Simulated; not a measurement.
# Te on Cu(111): change of the work function

How does one ordered layer of Te (fcc site) change the work function of Cu(111), and what dipole does each adsorbate carry?

Calculated with an electronic-structure code; plane-wave DFT, r2SCAN, built-in PAW, in the first sound run; inputs show where later runs differ.

## (1) The structure

The cell holds 4 atoms: 4 Cu. Cell: a = 2.553 Å, b = 2.553 Å, c = 24.253 Å, α = 90.0°, β = 90.0°, γ = 60.0°. Vacuum lies along c.

## (2) The clean slab

The bare slab comes first, as the zero from which every change is counted. The two lowest layers are held at bulk places and the upper ones relax. The dipole correction removes the false field that a one-sided slab makes across the periodic vacuum, so each face gets a flat vacuum level of its own.

Input file input.yaml:

```yaml
crystal:
  lattice:
    - [2.5526554801, 0.0, 0.0]
    - [1.27632774, 2.2106644929, 0.0]
    - [0.0, 0.0, 24.2527034153]
  atoms:
    - { symbol: Cu, position: [0.0, 0.0, 0.3710926508] }
    - { symbol: Cu, position: [0.3333333333, 0.3333333333, 0.4570308836] }
    - { symbol: Cu, position: [0.6666666667, 0.6666666667, 0.5429691164] }
    - { symbol: Cu, position: [0.0, 0.0, 0.6289073492] }
kpoints:
  mp_grid: { grid: [13, 13, 1] }
hamiltonian:
  xc: r2scan
scf:
  occupations: { method: fermi_dirac, width: 0.1 }
  convergence: { dr2_threshold: 1.0e-08 }
efield:
  axis: 3
  dipole_correction: true
  ramp_position: 0.97
  ramp_width: 0.06
relax:
  f_tol: 0.02
  max_steps: 60
  constraints: [{ sites: [0, 1] }]
output:
  write_potential: true
  write_density: true
  volumetric_format: npy
```

Command:

```console
$ dft run input.yaml --threads 4 --pin off --max-ram 12288MiB --backend cpu --events-out ev --progress --plain --runs-dir out
```

Numbers of over 12 decimals in the logs are rounded to 6 here.

Output:

```text
Engine: dft, x86_64-unknown-linux-gnu
Pseudopotentials: kind: paw
Pseudopotential: Cu, paw, valence charge 19, recommended cutoff 500 eV (meta_gga), Cu.paw
Functional definition: r2SCAN
  parameter k0 = 0.174
  parameter k1 = 0.065
  parameter a1 = 4.9479
  exchange = r2scan_x(k0 = k0, k1 = k1, a1 = a1)
  correlation = r2scan_c
Crystal: 4 atoms, lattice volume = 136.860 Å³
Basis set: ecut = 500 eV, 3497 PW (Γ), exchange–correlation on 80×80×720 points (64 copies of the dense FFT grid, shifted against one another)
Bands: 46, of which v1, the nominal top of the filled ones, is band 38 counted from 1 (37 counted from 0)
Symmetry: 6 space group operations
k-points: 21 of 169 (time reversal used)
Non-local potential: Cu, projectors of the file, l = 0: 3, l = 1: 2, l = 2: 3, l = 3: 1
PAW form: soft (Blöchl's): semilocal exchange-correlation on the pseudo side does not see the compensation charge
PAW frozen core: Cu, regenerated for the run's functional (the file was generated under x = pbe(κ = 0.804, μ = 0.219515), c = pbe(β = 0.066725))
PAW one-centre angular grid: Cu, 590 points (default); XC on 160 Gauss nodes
Initial density: superposition of atomic densities (neutral atoms: chi_scale 0, normalization atom), corrected by the library's trained network
Initial wavefunctions: pseudopotential atomic-orbital guess
Functional: x = r2scan, c = r2scan; τ floored in thin density (d = 2e-4 eV/Å³)
SCF iter   1: F=—  HF=-26523.897994 eV  |F-HF|=—  |Δ(HF+E_count)|=         —  Δρ=2.50e-2  dr2=4.82e-1  dr2_τ=4.03e-3  ethr=1.77e-3  p=0.000 e·Å  D=3.70e-13 V/Å  ΔV_dip=-0.00 eV  dr2_dipole=1.99e-8  V_vac-E_F(+/−)=5.10/5.10 eV  ⟨swp⟩=8.3  Hψ=4270  notcnv=0  defer=13
efield: sawtooth ramp at fractional position 0.9700 (set: `efield.ramp_position`, or a place that a band, a saddle search or an elastic batch's reference lends), width 0.0600; the density the first Hamiltonian is built on has a dipole p = 0.000 e·Å; the dipole correction subtracts the counter field D = 3.70e-13 V/Å, which shifts the + side's vacuum level by -0.00 eV against the − side's; the planar-averaged density in the ramp window peaks in size at 2.1e-5 e/Å³
preconditioner: auto → LDOS  [metal: Δε(μ)=0.092 eV  Ē_g=9.007 eV  σ=0.100 eV  W_gap=0.22  n_scr=18 (ndim 8)  ℏωp=21.1 eV  f_vac=0.614  D(μ)=1.35/eV (n_scr^D=10)  β→1.0]
SCF iter   2: F=—  HF=-26524.649412 eV  |F-HF|=—  |Δ(HF+E_count)|=   7.51e-1  Δρ=6.88e-2  dr2=3.61e0  dr2_τ=1.79e-2  ethr=6.35e-4  p=0.000 e·Å  D=5.80e-6 V/Å  ΔV_dip=-0.00 eV  dr2_dipole=1.06e-7  V_vac-E_F(+/−)=4.56/4.56 eV  ⟨swp⟩=3.0  Hψ=2581  notcnv=0  defer=34  recentre
SCF iter   3: F=—  HF=-26523.839304 eV  |F-HF|=—  |Δ(HF+E_count)|=   8.10e-1  Δρ=8.30e-3  dr2=5.59e-2  dr2_τ=4.98e-4  ethr=6.35e-4  p=0.000 e·Å  D=7.93e-7 V/Å  ΔV_dip=-0.00 eV  dr2_dipole=2.35e-9  V_vac-E_F(+/−)=5.03/5.03 eV  ⟨swp⟩=3.0  Hψ=2418  notcnv=0  defer=33
SCF iter   4: F=—  HF=-26523.828310 eV  |F-HF|=—  |Δ(HF+E_count)|=   1.10e-2  Δρ=2.35e-3  dr2=5.28e-3  dr2_τ=2.51e-5  ethr=7.36e-5  p=-0.000 e·Å  D=-3.35e-6 V/Å  ΔV_dip=0.00 eV  dr2_dipole=6.06e-10  V_vac-E_F(+/−)=4.93/4.93 eV  ⟨swp⟩=2.0  Hψ=1628  notcnv=0  defer=33
SCF iter   5: F=—  HF=-26523.827553 eV  |F-HF|=—  |Δ(HF+E_count)|=   7.57e-4  Δρ=4.71e-4  dr2=8.14e-4  dr2_τ=3.11e-6  ethr=6.94e-6  p=-0.000 e·Å  D=-7.55e-7 V/Å  ΔV_dip=0.00 eV  dr2_dipole=9.29e-10  V_vac-E_F(+/−)=4.92/4.92 eV  ⟨swp⟩=2.0  Hψ=1437  notcnv=0  defer=33
SCF iter   6: F=—  HF=-26523.827673 eV  |F-HF|=—  |Δ(HF+E_count)|=   1.20e-4  Δρ=5.57e-4  dr2=2.68e-4  dr2_τ=2.61e-6  ethr=1.07e-6  p=0.000 e·Å  D=7.66e-7 V/Å  ΔV_dip=-0.00 eV  dr2_dipole=1.77e-10  V_vac-E_F(+/−)=4.86/4.86 eV  ⟨swp⟩=2.0  Hψ=1450  notcnv=0  defer=33
SCF iter   7: F=—  HF=-26523.827668 eV  |F-HF|=—  |Δ(HF+E_count)|=   5.71e-6  Δρ=1.58e-4  dr2=2.15e-5  dr2_τ=3.80e-7  ethr=3.52e-7  p=-0.000 e·Å  D=-1.66e-6 V/Å  ΔV_dip=0.00 eV  dr2_dipole=1.07e-12  V_vac-E_F(+/−)=4.86/4.86 eV  ⟨swp⟩=2.0  Hψ=1326  notcnv=0  defer=33
SCF iter   8: F=—  HF=-26523.827646 eV  |F-HF|=—  |Δ(HF+E_count)|=   2.13e-5  Δρ=5.80e-5  dr2=5.65e-6  dr2_τ=4.06e-8  ethr=2.83e-8  p=0.000 e·Å  D=1.60e-6 V/Å  ΔV_dip=-0.00 eV  dr2_dipole=1.68e-10  V_vac-E_F(+/−)=4.86/4.86 eV  ⟨swp⟩=2.0  Hψ=1397  notcnv=0  defer=33
SCF iter   9: F=—  HF=-26523.827641 eV  |F-HF|=—  |Δ(HF+E_count)|=   5.27e-6  Δρ=2.22e-5  dr2=8.58e-7  dr2_τ=7.36e-9  ethr=7.44e-9  p=-0.000 e·Å  D=-4.31e-6 V/Å  ΔV_dip=0.00 eV  dr2_dipole=3.27e-10  V_vac-E_F(+/−)=4.85/4.85 eV  ⟨swp⟩=2.1  Hψ=1471  notcnv=0  defer=33
SCF iter  10: F=—  HF=-26523.827641 eV  |F-HF|=—  |Δ(HF+E_count)|=   2.40e-8  Δρ=1.52e-5  dr2=2.03e-7  dr2_τ=1.90e-9  ethr=1.13e-9  p=0.000 e·Å  D=2.33e-6 V/Å  ΔV_dip=-0.00 eV  dr2_dipole=2.12e-10  V_vac-E_F(+/−)=4.86/4.86 eV  ⟨swp⟩=2.0  Hψ=1381  notcnv=0  defer=33
SCF iter  11: F=-26523.827641 eV  HF=-26523.827641 eV  |F-HF|=5.06e-8  |Δ(HF+E_count)|=   2.37e-8  Δρ=2.99e-6  dr2=6.96e-9  dr2_τ=2.74e-10  ethr=1.32e-11  p=0.000 e·Å  D=6.31e-8 V/Å  ΔV_dip=-0.00 eV  dr2_dipole=2.01e-12  V_vac-E_F(+/−)=4.85/4.85 eV  ⟨swp⟩=8.1  Hψ=7109  notcnv=0
SCF 1 converged in 11 iterations: F = -26523.827641 eV  dr2 = 6.96e-9
  greatest PAW one-centre occupation: 1.000 electrons in one spin orbital (limit 2), on the Cu atom at site 3 (counted from 0), in its partial waves of l = 0
relax step   1: F+E_penalty+E_count = -26523.82764117 eV  Δ(F+E_penalty+E_count) = +0.000e0 eV  max|allowed force component| = 2.449e-1 eV/Å  Δτ_max = 0.0000 Å  (11 SCF iters, accepted)
Initial density: handed on by an earlier stage of this run
Initial wavefunctions: those handed on with the density
iter 1 solved again at ethr=5.94e-5 eV; its pass at ethr=3.10e-3 eV (dr2=4.52e-2 eV) is discarded
SCF iter   1: F=—  HF=-26523.723525 eV  |F-HF|=—  |Δ(HF+E_count)|=         —  Δρ=3.38e-3  dr2=4.01e-2  dr2_τ=1.54e-1  ethr=5.94e-5  p=0.000 e·Å  D=1.31e-9 V/Å  ΔV_dip=-0.00 eV  dr2_dipole=1.36e-2  V_vac-E_F(+/−)=4.83/4.83 eV  ⟨swp⟩=2.0  Hψ=3353  notcnv=0  defer=33
efield: sawtooth ramp at fractional position 0.9700 (set: `efield.ramp_position`, or a place that a band, a saddle search or an elastic batch's reference lends), width 0.0600; the density the first Hamiltonian is built on has a dipole p = 0.000 e·Å; the dipole correction subtracts the counter field D = 1.31e-9 V/Å, which shifts the + side's vacuum level by -0.00 eV against the − side's; the planar-averaged density in the ramp window peaks in size at 2.8e-6 e/Å³
preconditioner: auto → LDOS  [metal: Δε(μ)=0.066 eV  Ē_g=8.841 eV  σ=0.100 eV  W_gap=0.16  n_scr=18 (ndim 8)  ℏωp=21.1 eV  f_vac=0.615  D(μ)=1.55/eV (n_scr^D=10)  β→1.0]
[...]
SCF iter  10: F=—  HF=-26523.839212 eV  |F-HF|=—  |Δ(HF+E_count)|=   1.55e-7  Δρ=5.27e-6  dr2=4.02e-8  dr2_τ=5.51e-10  ethr=3.90e-10  p=0.001 e·Å  D=1.42e-3 V/Å  ΔV_dip=-0.03 eV  dr2_dipole=6.83e-9  V_vac-E_F(+/−)=4.82/4.86 eV  ⟨swp⟩=2.1  Hψ=1414  notcnv=0  defer=34
SCF iter  11: F=—  HF=-26523.839212 eV  |F-HF|=—  |Δ(HF+E_count)|=   4.53e-8  Δρ=4.20e-6  dr2=2.37e-8  dr2_τ=1.19e-10  ethr=1.32e-11  p=0.001 e·Å  D=1.40e-3 V/Å  ΔV_dip=-0.03 eV  dr2_dipole=9.33e-10  V_vac-E_F(+/−)=4.82/4.86 eV  ⟨swp⟩=9.6  Hψ=6661  notcnv=0
SCF iter  12: F=-26523.839212 eV  HF=-26523.839212 eV  |F-HF|=4.93e-9  |Δ(HF+E_count)|=   4.58e-9  Δρ=2.67e-6  dr2=6.80e-9  dr2_τ=4.78e-11  ethr=1.32e-11  p=0.001 e·Å  D=1.40e-3 V/Å  ΔV_dip=-0.03 eV  dr2_dipole=1.17e-12  V_vac-E_F(+/−)=4.82/4.86 eV  ⟨swp⟩=7.7  Hψ=6451  notcnv=0
SCF 3 converged in 12 iterations: F = -26523.839212 eV  dr2 = 6.80e-9
relax step   3: F+E_penalty+E_count = -26523.83921204 eV  Δ(F+E_penalty+E_count) = -3.838e-3 eV  max|allowed force component| = 1.153e-2 eV/Å  Δτ_max = 0.0606 Å  (12 SCF iters, accepted)
NSCF: frozen V_eff on 21 k-points
the band table was solved once a step of the walk had ended and its energy, with any forces and stress, was formed, with the checks that follow a solve (5343 applications of the Hamiltonian). They found nothing against the state; the energy, forces and stress were not computed again (output.eigenvalues in the input reference)
iter 1 solved again at ethr=8.94e-12 eV; its pass at ethr=3.10e-3 eV (dr2=6.80e-9 eV) is discarded
SCF iter   1: F=—  HF=-26523.839212 eV  |F-HF|=—  |Δ(HF+E_count)|=         —  Δρ=2.67e-6  dr2=6.80e-9  dr2_τ=4.78e-11  ethr=8.94e-12  p=0.001 e·Å  D=1.40e-3 V/Å  ΔV_dip=-0.03 eV  dr2_dipole=1.17e-12  V_vac-E_F(+/−)=4.82/4.86 eV  ⟨swp⟩=1.0  Hψ=3558  notcnv=0
efield: sawtooth ramp at fractional position 0.9700 (kept from the solve that this one continues, or follows in the run), width 0.0600; the density the first Hamiltonian is built on has a dipole p = 0.001 e·Å; the dipole correction subtracts the counter field D = 1.40e-3 V/Å, which shifts the + side's vacuum level by -0.03 eV against the − side's; the planar-averaged density in the ramp window peaks in size at 3.4e-7 e/Å³
preconditioner: auto → LDOS  [metal: Δε(μ)=0.066 eV  Ē_g=8.881 eV  σ=0.100 eV  W_gap=0.16  n_scr=18 (ndim 8)  ℏωp=21.1 eV  f_vac=0.619  D(μ)=1.53/eV (n_scr^D=10)  β→1.0]
SCF iter   2: F=—  HF=-26523.839212 eV  |F-HF|=—  |Δ(HF+E_count)|=   1.03e-8  Δρ=7.69e-6  dr2=4.80e-8  dr2_τ=2.25e-10  ethr=8.94e-12  p=0.001 e·Å  D=1.40e-3 V/Å  ΔV_dip=-0.03 eV  dr2_dipole=6.14e-10  V_vac-E_F(+/−)=4.82/4.86 eV  ⟨swp⟩=9.8  Hψ=6587  notcnv=0  recentre
iter 3 met the thresholds in force, and the SCF goes on: an eigenvalue changes by 7.10 meV, over its tolerance of 3.16 meV (output.eigenvalues, Limitations)
SCF iter   3: F=-26523.839212 eV  HF=-26523.839212 eV  |F-HF|=8.40e-10  |Δ(HF+E_count)|=   9.68e-9  Δρ=3.15e-7  dr2=2.77e-10  dr2_τ=1.90e-12  ethr=8.94e-12  p=0.001 e·Å  D=1.40e-3 V/Å  ΔV_dip=-0.03 eV  dr2_dipole=1.02e-11  V_vac-E_F(+/−)=4.82/4.86 eV  ⟨swp⟩=7.2  Hψ=6491  notcnv=0
iter 4 met the thresholds in force, and the SCF goes on: an eigenvalue changes by 3.98 meV, over its tolerance of 3.16 meV (output.eigenvalues, Limitations)
SCF iter   4: F=-26523.839212 eV  HF=-26523.839212 eV  |F-HF|=2.91e-11  |Δ(HF+E_count)|=  9.93e-10  Δρ=3.06e-7  dr2=9.42e-11  dr2_τ=6.87e-13  ethr=1.00e-12  p=0.001 e·Å  D=1.40e-3 V/Å  ΔV_dip=-0.03 eV  dr2_dipole=2.75e-12  V_vac-E_F(+/−)=4.82/4.86 eV  ⟨swp⟩=6.0  Hψ=5564  notcnv=0
Mixer restart at iter 4: flushing history
SCF iter   5: F=-26523.839212 eV  HF=-26523.839212 eV  |F-HF|=2.78e-8  |Δ(HF+E_count)|=   1.22e-9  Δρ=2.01e-6  dr2=2.02e-8  dr2_τ=1.76e-11  ethr=1.00e-12  p=0.001 e·Å  D=1.40e-3 V/Å  ΔV_dip=-0.03 eV  dr2_dipole=7.36e-9  V_vac-E_F(+/−)=4.82/4.86 eV  ⟨swp⟩=2.0  Hψ=1695  notcnv=0  κ⁻¹=1.0e0(r=1)
SCF iter   6: F=-26523.839212 eV  HF=-26523.839212 eV  |F-HF|=7.29e-9  |Δ(HF+E_count)|=  8.11e-10  Δρ=1.08e-6  dr2=5.34e-9  dr2_τ=5.24e-12  ethr=1.00e-12  p=0.001 e·Å  D=1.40e-3 V/Å  ΔV_dip=-0.03 eV  dr2_dipole=2.02e-9  V_vac-E_F(+/−)=4.82/4.86 eV  ⟨swp⟩=6.2  Hψ=5699  notcnv=0
SCF 4 converged in 6 iterations: F = -26523.839212 eV  dr2 = 5.34e-9
NSCF: frozen V_eff on 21 k-points
the band table was solved once a step of the walk had ended and its energy, with any forces and stress, was formed, with the checks that follow a solve (4505 applications of the Hamiltonian). They found nothing against the state; the energy, forces and stress were not computed again (output.eigenvalues in the input reference)
WARN: The output density's exchange-correlation potential varies sharply where the density is thin. Do not read a vacuum level from v_tot or v_xc, or from such a field of the output density. On a cell that repeats whose density bears no net charge and no dipole along the vacuum's axis use v_es (v_loc + v_h of the components); under efield.dipole_correction with no amplitude use v_es + v_field, which holds any externa [...]
SCF converged after 6 iterations
an eigenvalue changed by more than its tolerance at an iteration that met the thresholds in force, so the SCF went on 2 times, its first undamped step at iteration 4: the last check found none over its tolerance
Free energy (F): -26523.839212 eV
Harris-Foulkes:  -26523.839212 eV  (|F-HF|=7.29e-9)
Internal energy: -26523.790194 eV  (E = F + TS)
E sigma→0 (E₀):  -26523.814703 eV
Entropy (-TS):   -0.049019 eV (-12.255 meV/atom)
Fermi energy:    2.587771 eV
Dipole field:    D = 0.001472 V/Å  (p = 0.001114 e·Å, saw-weighted, corrected)
Work function:   Φ+ = 4.8215 eV   Φ− = 4.8572 eV
Levels:          The Fermi level and band energies are counted from a zero that moves with the ramp; work functions are not
--- Per-component energies (eV) ---
  E_band       = -2596.669020
  E_kinetic    = 1198.002255
  E_local      = -184378.408347  (includes V_loc(G=0)·N_el)
  E_nonlocal   = 1586.979103
  E_hartree    = 90715.253511
  E_xc         = -332.429307
  E_vxc        = -494.825209  (∫ρ·V_xc dr)
  E_paw        = -6717.975201  (= ΣΔE_a)
  E_vpaw       = -1974.745971  (= ΣTr[D̂ρ^β])
  E_aug_tail   = 0.000574  (compensation charges beyond the density's cutoff)
  E_vtau       = 35.815065  (kinetic-family band-sum trace: ∫τ·v_τ [+ j·A + Jᵃ·Aᵃ] dr)
  E_efield     = 0.000001  (sawtooth field / dipole correction)
  E_vefield    = 0.004097  (∫n·V_field dr)
  E_ewald      = 71405.991650
  E_core_change = -1.204432  (= ΣΔE_core)
  E_smearing   = -0.049019  (= −TS)
  E_closure    = -0.000000  (closes the sum)
  Σ components = -26523.839212   (vs F -26523.839212, Δ=0.00e0)
--- Forces (eV/Å), atoms counted from 1 ---
  atom   1  Cu     0.00000000    -0.00000000     0.23661138
  atom   2  Cu    -0.00000000     0.00000000    -0.24244230
  atom   3  Cu    -0.00000000     0.00000000    -0.00570730
  atom   4  Cu    -0.00000000    -0.00000000     0.01154276
  max |Σ_I F_I| component: 4.55e-6 eV/Å
--- Band table (eV; the first three rows and the last of 21) ---
  k-point 0: bands = [... 34 lower, 0.4536, 0.8074, 0.8074, 0.9367, 0.9367, 1.4059, 2.4392, 7.1304, ... 4 higher]
  k-point 1: bands = [... 34 lower, 0.4973, 0.6035, 0.7519, 0.8040, 0.9385, 1.7929, 2.9228, 7.2873, ... 4 higher]
  k-point 2: bands = [... 34 lower, 0.4295, 0.4776, 0.7947, 0.9432, 0.9665, 2.4890, 3.9577, 7.7567, ... 4 higher]
  k-point 20: bands = [... 34 lower, 0.8517, 0.9051, 4.8560, 5.8377, 6.8945, 7.3028, 7.4843, 8.5146, ... 4 higher]
--- Relaxed structure (3 steps of the walk, 3 accepted, 0 SCFs on fresh bases) ---
  F+E_penalty+E_count = -26523.83921204 eV   max|allowed force component| = 1.153e-2 eV/Å
  atoms:
    - { symbol: Cu, position: [0.0, 0.0, 0.3710926508] }
    - { symbol: Cu, position: [0.333333, 0.333333, 0.4570308836] }
    - { symbol: Cu, position: [0.666667, 0.666667, 0.541237] }
    - { symbol: Cu, position: [-4.5398591793590046e-18, 0, 0.624603] }
```

The job ended after 27 s (4 threads of Intel Xeon Gold 6455B (Sapphire Rapids), shared host; peak memory 0.84 GiB).

Step by step:

```csv
step,energy less that of the first step (eV),largest force component (eV/Å)
1,0.0000,0.2449
2,-0.0077,0.1498
3,-0.0116,0.0115
```

The run keeps the 6 symmetry operations that it works with, so distortions that break them were not tested.

The atoms that moved most (Å):

```csv
atom,dx,dy,dz,length
Cu4,0.000,0.000,-0.104,0.104
Cu3,0.000,0.000,-0.042,0.042
```

The relaxed structure:

```xyz
4
Lattice="2.5527 0.0000 0.0000 1.2763 2.2107 0.0000 0.0000 0.0000 24.2527" Properties=species:S:1:pos:R:3
Cu    0.0000    0.0000    9.0000
Cu    1.2763    0.7369   11.0842
Cu    2.5527    1.4738   13.1265
Cu    0.0000    0.0000   15.1483
```

This step gave:

* energy at zero smearing: -26523.8147 eV
* work function, upper face: 4.822 eV
* work function, lower face: 4.857 eV
* dipole along the normal: 0.001114 e·Å
* step between the vacuum levels: -0.03571 eV

Running mean over 2.084 Å of the planar mean; the ramp of the sawtooth is left out. Electron's electrostatic potential energy less the Fermi level against z:

```csv
z (Å),electron's electrostatic potential energy less the Fermi level (eV)
3.0,4.86
3.5,4.86
4.0,4.86
4.5,4.86
5.0,4.85
5.5,4.84
6.0,4.81
6.5,4.68
7.0,4.20
7.5,2.13
8.0,-2.55
8.5,-6.86
9.0,-8.25
9.5,-8.46
10.0,-8.54
10.5,-8.62
11.0,-8.69
11.5,-8.87
12.0,-9.08
12.5,-9.00
13.0,-8.80
13.5,-8.93
14.0,-9.19
14.5,-9.01
15.0,-8.51
15.5,-7.61
16.0,-4.08
16.5,0.883
17.0,3.83
17.5,4.56
18.0,4.75
18.5,4.80
19.0,4.82
19.5,4.82
20.0,4.82
20.5,4.82
21.0,4.82
```

The relaxation took 3 steps and lowered the energy by 0.012 eV; the largest force on the free atoms ends at 0.012 eV/Å.

The work function of the upper face is 4.82 eV.

(Part 1 of 4 ends here.)

[Logs are printed without paths, hosts, clocks, repeated set-up lines and the standing remarks that a program may print on its own settings, such as how far it seeks lower states.]

[Hosts, paths, dates, database ids (printed as entryN), source tags and the programs' standing remarks are cut or masked in the printed files.]

[Maps of the electrostatic potential energy from the program leave out the sawtooth potential of an applied field or a dipole correction, so their vacuum need not be flat; planar profiles and work functions include it.]
